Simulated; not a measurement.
# Gaps and forces of random alloy of the polar orthorhombic (Pca2_1) HfO2 with Si on Hf sites line, x = 0.1562 (96 atoms) up the ladder of functionals, part 3 of 3

Aim: see how levels and forces of random alloy of the polar orthorhombic (Pca2_1) HfO2 with Si on Hf sites line, x = 0.1562 (96 atoms) change from semilocal to hybrid functionals, and at what cost.

Kohn-Sham DFT, PBE, PAW (set soft_2), plane waves.

The cell: 27 Hf, 5 Si and 64 O. The host structure and its lattice constant were typed by rule, without a check against the phase diagram. Only the Γ point is sampled, in a cell whose shortest periodic width is 10 Å. The levels lack spin–orbit coupling.

So far. Step 5 (Functional LDA): Forces differ from the reference by 94 meV/Å r.m.s., 11 % of their size; the pressure by -14 GPa and the gap by -0.076 eV. Step 6 (Functional PBEsol): Forces differ from the reference by 50 meV/Å r.m.s., 5.7 % of their size; the pressure by -7.6 GPa and the gap by -0.022 eV.

## 8. What the reference run shows

The comparisons rest on this run, so its electronic structure is set out here.

Length of the force by element:

| element | coordination | atoms | mean length of the force (eV/Å) | spread | least | most |
| --- | --- | --- | --- | --- | --- | --- |
| Hf | all | 27 | 1.06 | 0.479 | 0.192 | 1.92 |
| O | all | 64 | 1.38 | 0.924 | 0.195 | 3.31 |
| Si | all | 5 | 1.59 | 0.137 | 1.38 | 1.77 |

Löwdin charges by element (they lack the spilled electrons, 0.034 e an atom on average):

| element | coordination | atoms | mean charge (e) | spread | least | most |
| --- | --- | --- | --- | --- | --- | --- |
| Hf | all | 27 | 1.43 | 0.0075 | 1.41 | 1.44 |
| O | all | 64 | -0.659 | 0.0081 | -0.675 | -0.641 |
| Si | all | 5 | 1.39 | 0.0038 | 1.38 | 1.39 |

States in the cell by windows of 1 eV, zero at the Fermi level; the larger projections on atomic orbitals stand beside the total:

| from (eV) | to (eV) | total | O p | Hf d | O s | Hf f |
| --- | --- | --- | --- | --- | --- | --- |
| -18 | -17 | 78.0 | 0.2 | 8.0 | 64.5 | 0.5 |
| -17 | -16 | 3.8 | 0.0 | 0.3 | 3.2 | 0.0 |
| -16 | -12 | 0.0 | 0.0 | 0.0 | 0.0 | 0.0 |
| -12 | -11 | 370.1 | 1.5 | 0.2 | 0.4 | 367.8 |
| -11 | -10 | 7.9 | 0.0 | 0.0 | 0.0 | 7.8 |
| -10 | -9 | 0.0 | 0.0 | 0.0 | 0.0 | 0.0 |
| -9 | -8 | 6.5 | 3.3 | 0.5 | 0.3 | 0.1 |
| -8 | -7 | 3.5 | 1.8 | 0.3 | 0.2 | 0.0 |
| -7 | -6 | 30.1 | 20.7 | 5.9 | 0.2 | 0.1 |
| -6 | -5 | 67.9 | 48.5 | 14.3 | 0.7 | 0.2 |
| -5 | -4 | 68.4 | 53.1 | 9.7 | 1.2 | 0.3 |
| -4 | -3 | 69.7 | 58.7 | 7.0 | 0.8 | 0.3 |
| -3 | -2 | 80.0 | 71.0 | 5.9 | 0.5 | 0.3 |
| -2 | -1 | 57.7 | 54.2 | 2.1 | 0.2 | 0.2 |
| -1 | 0 | 0.2 | 0.2 | 0.0 | 0.0 | 0.0 |
| 0 | 1 | 0.0 | 0.0 | 0.0 | 0.0 | 0.0 |
| 1 | 2 | 9.7 | 3.5 | 1.4 | 0.5 | 0.0 |
| 2 | 3 | 0.3 | 0.1 | 0.0 | 0.0 | 0.0 |
| 3 | 4 | 29.7 | 3.0 | 24.6 | 0.4 | 0.0 |
| 4 | 5 | 56.9 | 6.7 | 44.1 | 1.2 | 0.0 |

The curve was stored every 0.10 eV, coarse against its broadening of 0.08 eV, so these counts are rough.

Between -26 and -18 eV lie 46 more states.

The stored curve holds about 890 of the 1106 electrons; the rest, give or take the few that broadening carries across the Fermi level, lie in deeper levels below its range.

The levels nearest the highest filled one (over half full), pooled over k-points and spins:

| level less the highest filled one (eV) | occupation |
| --- | --- |
| -0.250 | 2 |
| -0.215 | 2 |
| -0.203 | 2 |
| -0.142 | 2 |
| -0.106 | 2 |
| 0 | 2 |
| 2.23 | 0 |
| 2.50 | 0 |
| 2.71 | 0 |
| 2.92 | 0 |
| 3.01 | 0 |
| 4.42 | 0 |

Electrostatic potential energy in the ac plane at fractional y = 0.131, with atoms of Hf and Si within 0.2 Å of it. With pseudopotentials it is smooth inside the atoms' cores, unlike the true potential.

Ten even steps from '0' (-26 eV) to '9' (20 eV), each cell a mean:
```
99987543579999999987545789999
99985100158999999974000379999
99984011047999999962010168999
99985100158999999973000278999
99997533579999999986423689999
89999877899998888998777899999
56799999999986445789999999986
00489999999862001589999999861
00279999999850110379999999840
00479999999861000489999999850
45789999999985324789999999986
88999988999998778899888999998
99998655689999999987545789999
99986200268999999974100378999
99984011047999999972010158999
99985100048999999974000268999
99987422478999999987423689999
88898877789999888998877899998
44688989999986445789999999976
00268999999862001589999999851
10058999999851010379999999730
00168999999862000479999999740
23578999999985324789999999874
77888888899998778899888999988
```
Columns run along a (10.4 Å; values clipped at the 3rd and 97th percentile), rows up along c (10.0 Å). Atoms in or near the plane, at fractional coordinates: Hf at (0.02, 0.13), Hf at (0.23, 0.38), Si at (0.01, 0.63), Hf at (0.23, 0.88), Hf at (0.52, 0.13), Hf at (0.74, 0.38), Hf at (0.51, 0.63), Hf at (0.73, 0.88).

Valence density in the ac plane at fractional y = 0.131, with atoms of Hf and Si within 0.2 Å of it. It is the smooth field of the valence electrons, not physical close to the nuclei.

Ten steps, logarithmic in the rise over the least value, from '_' (0 e/Å³) to '@' (29 e/Å³), each cell a mean:
```
________..::====::......______________..--==--........____
________::**%%%%**--..______________..==##%%##==..________
______..--##@@@@##==________________..++%%@@@@++::________
____....::**%%%%**--____________......==##%%%%++..________
__........--====--......______........::==++==::....______
........____________......____........____..____........__
......______________......::----::..______________........
__....__________________::++##%%**::________________......
____....________________--##@@@@%%==..________________..__
__..........____________::**%%%%##--......____________....
..............________....--==++--..........______........
________........__......______..____..................____
________..::----::....________________..------::....______
________::++####++::________________..--**%%##==..________
______..--##@@@@##==________________..++%%@@@@**::________
__......--**%%@@##--____________......==##@@%%++::________
__........--++++--......______..........--++==::....______
..........__....____......__..........____..____........__
----::..______________....::--==--..______________......::
%%##++::________________::++##%%**--________________..--**
@@@@##--________________::**@@@@%%==..______________..==%%
@@%%**::....____________::++%%%%##--......__________..--##
++++--........______......::==++==..........______......--
....__..........__........__....____........____......____
```
Columns run along a (10.4 Å), rows up along c (10.0 Å). Atoms in or near the plane, at fractional coordinates: Hf at (0.02, 0.13), Hf at (0.23, 0.38), Si at (0.01, 0.63), Hf at (0.23, 0.88), Hf at (0.52, 0.13), Hf at (0.74, 0.38), Hf at (0.51, 0.63), Hf at (0.73, 0.88).

Mean Löwdin charges: Hf +1.43, O -0.66, Si +1.39 e.

## 9. Distances and neighbours

These statistics describe the geometry on which the runs were made.

Density 9.49 g/cm³, 10.90 Å³ an atom.

g(r), total and by pair (bins of 0.2 Å):

| r (Å) | total | O-O | O-Hf | O-Si | Hf-Hf | Hf-Si | Si-Si |
| --- | --- | --- | --- | --- | --- | --- | --- |
| 1.90 | 0.19 | 0.00 | 0.37 | 0.67 | 0.00 | 0.00 | 0.00 |
| 2.10 | 3.22 | 0.00 | 7.29 | 7.05 | 0.00 | 0.00 | 0.00 |
| 2.30 | 1.06 | 0.00 | 2.39 | 2.33 | 0.00 | 0.00 | 0.00 |
| 2.50 | 0.98 | 2.20 | 0.00 | 0.00 | 0.00 | 0.00 | 0.00 |
| 2.70 | 1.54 | 3.46 | 0.00 | 0.00 | 0.00 | 0.00 | 0.00 |
| 2.90 | 0.63 | 1.42 | 0.00 | 0.00 | 0.00 | 0.00 | 0.00 |
| 3.10 | 0.61 | 0.73 | 0.64 | 0.66 | 0.00 | 0.00 | 0.00 |
| 3.30 | 0.43 | 0.58 | 0.02 | 0.00 | 1.61 | 1.09 | 0.00 |
| 3.50 | 1.65 | 1.37 | 1.03 | 1.05 | 4.82 | 6.42 | 2.68 |
| 3.70 | 0.78 | 0.33 | 0.49 | 0.47 | 3.85 | 3.38 | 4.80 |
| 3.90 | 1.23 | 1.29 | 1.07 | 0.91 | 1.76 | 1.66 | 2.27 |
| 4.10 | 1.40 | 0.97 | 2.12 | 2.45 | 0.00 | 0.00 | 0.00 |
| 4.30 | 1.06 | 0.44 | 1.96 | 1.88 | 0.00 | 0.00 | 0.00 |
| 4.50 | 0.70 | 0.63 | 0.95 | 0.90 | 0.00 | 0.00 | 0.00 |
| 4.70 | 0.93 | 1.11 | 1.00 | 0.95 | 0.00 | 0.00 | 0.00 |
| 4.90 | 0.54 | 0.46 | 0.53 | 0.60 | 0.69 | 1.12 | 0.00 |
| 5.10 | 1.16 | 1.52 | 0.70 | 0.60 | 1.65 | 1.57 | 0.00 |
| 5.30 | 1.23 | 1.72 | 0.87 | 0.87 | 0.58 | 0.90 | 0.00 |
| 5.50 | 0.75 | 0.39 | 1.29 | 1.37 | 0.00 | 0.00 | 0.00 |
| 5.70 | 1.64 | 2.12 | 1.55 | 1.56 | 0.00 | 0.00 | 0.00 |
| 5.90 | 0.43 | 0.67 | 0.13 | 0.08 | 0.74 | 0.43 | 0.95 |
| 6.10 | 1.17 | 1.02 | 0.70 | 0.73 | 3.52 | 3.91 | 2.75 |
| 6.30 | 1.19 | 0.91 | 1.11 | 1.11 | 2.63 | 2.50 | 3.35 |
| 6.50 | 1.00 | 0.81 | 1.25 | 1.25 | 0.72 | 0.65 | 1.55 |
| 6.70 | 0.68 | 0.20 | 1.21 | 1.21 | 0.49 | 0.49 | 0.00 |
| 6.90 | 0.85 | 0.93 | 1.00 | 0.96 | 0.00 | 0.00 | 0.00 |
| 7.10 | 0.98 | 1.17 | 0.65 | 0.75 | 1.31 | 1.82 | 0.65 |
| 7.30 | 1.33 | 1.40 | 1.21 | 1.15 | 1.70 | 1.29 | 1.91 |

A closer look about Si40, one of the 5 Si atoms: 17 atoms, nearest first, numbered in the order of the input, with positions taken from that point.

| atom | x | y | z | distance (Å) | Löwdin charge (e) | Fx | Fy | Fz (eV/Å) |
| --- | --- | --- | --- | --- | --- | --- | --- | --- |
| Si40 | 0.00 | 0.00 | 0.00 | 0.00 | 1.38 | -0.67 | -1.13 | 1.05 |
| O18 | 0.92 | -1.68 | -0.79 | 2.07 | -0.65 | -1.16 | 2.57 | 1.73 |
| O29 | -0.53 | -1.03 | 1.72 | 2.07 | -0.67 | 0.66 | 1.01 | -1.58 |
| O33 | 1.37 | 0.97 | 1.23 | 2.08 | -0.65 | -1.64 | -1.20 | -1.61 |
| O46 | -1.00 | 1.34 | -1.29 | 2.11 | -0.66 | 1.16 | -1.41 | 1.55 |
| O44 | -1.67 | -1.04 | -0.79 | 2.12 | -0.66 | 1.31 | 1.37 | 0.66 |
| O35 | -1.22 | 1.34 | 1.22 | 2.19 | -0.67 | 0.92 | -0.72 | -0.29 |
| O48 | 1.61 | 0.99 | -1.25 | 2.27 | -0.64 | 1.28 | -2.20 | -1.87 |
| O7 | 2.07 | -1.64 | 1.71 | 3.15 | -0.66 | -0.10 | -0.53 | 0.32 |
| Hf25 | -2.25 | 0.00 | 2.51 | 3.37 | 1.43 | -0.20 | -0.35 | -1.03 |
| Hf37 | -2.26 | -0.02 | -2.55 | 3.40 | 1.42 | 0.28 | 0.86 | 0.79 |
| Hf39 | 0.36 | 2.30 | -2.52 | 3.43 | 1.43 | -0.31 | 0.88 | 0.06 |
| Hf27 | 0.36 | 2.34 | 2.50 | 3.44 | 1.43 | 0.37 | -1.10 | -0.11 |
| O41 | -0.54 | -1.05 | -3.27 | 3.48 | -0.65 | -0.39 | 1.05 | -0.71 |
| Hf86 | -2.59 | 2.37 | 0.00 | 3.51 | 1.43 | 0.00 | -1.25 | -1.45 |
| O42 | 0.96 | 3.30 | -0.76 | 3.52 | -0.66 | -0.84 | 0.52 | 0.05 |
| Hf38 | 2.64 | 2.34 | -0.03 | 3.53 | 1.42 | 0.64 | -0.47 | 0.29 |

## 10. Summary of results

| Item | Value |
| --- | --- |
| free energy per atom | -4834.4644 eV/atom |
| density | 9.494 g/cm³ |
| pressure | 3.846 GPa |
| r.m.s. force component | 0.8869 eV/Å |
| gap (highest filled to lowest empty level) | 2.234 eV |
| wall time of the 5 DFT runs | 7 min |

In words: In order of size, the gap is 2.16 eV (LDA), 2.21 eV (PBEsol), 2.23 eV (PBE), 2.78 eV (r2SCAN) and 3.71 eV (HSE06). Among the changes of functional, dispersion, potentials or spin set against this reference, functional HSE06 moves the forces most, by 102 meV/Å r.m.s. (12 %). The gap changes by +1.48 eV with HSE06.

The highest filled and lowest empty levels differ by 2.23 eV at Γ alone; the mesh holds the band edges only if they fold onto it, so the gap at this level can be narrower or closed.

**Limits.** The geometry was built by rule, was displaced at random and isn't relaxed at this level: its force components are 0.89 eV/Å r.m.s. The pressure of 3.8 GPa belongs to a cell and atoms that aren't relaxed at this level.

Measured cost of this study's runs, whether or not they are used above (SCF and DOS, Hf27Si5O64, 96 atoms, k-mesh 1×1×1), all on 4 threads of Intel Xeon Platinum 8581C at 2.30GHz (Emerald Rapids), shared host:

| level | cutoff | wall time |
| --- | --- | --- |
| PBE | 420 eV | 17 s |
| HSE06 | 420 eV | 5.7 min |
| r2SCAN | 500 eV | 30 s |
| LDA | 420 eV | 15 s |
| PBEsol | 420 eV | 16 s |

[Logs are printed without paths, hosts, clocks, repeated set-up lines and the standing remarks that a program may print on its own settings, such as how far it seeks lower states.]

[Hosts, paths, dates, database ids (printed as entryN), source tags and the programs' standing remarks are cut or masked in the printed files.]
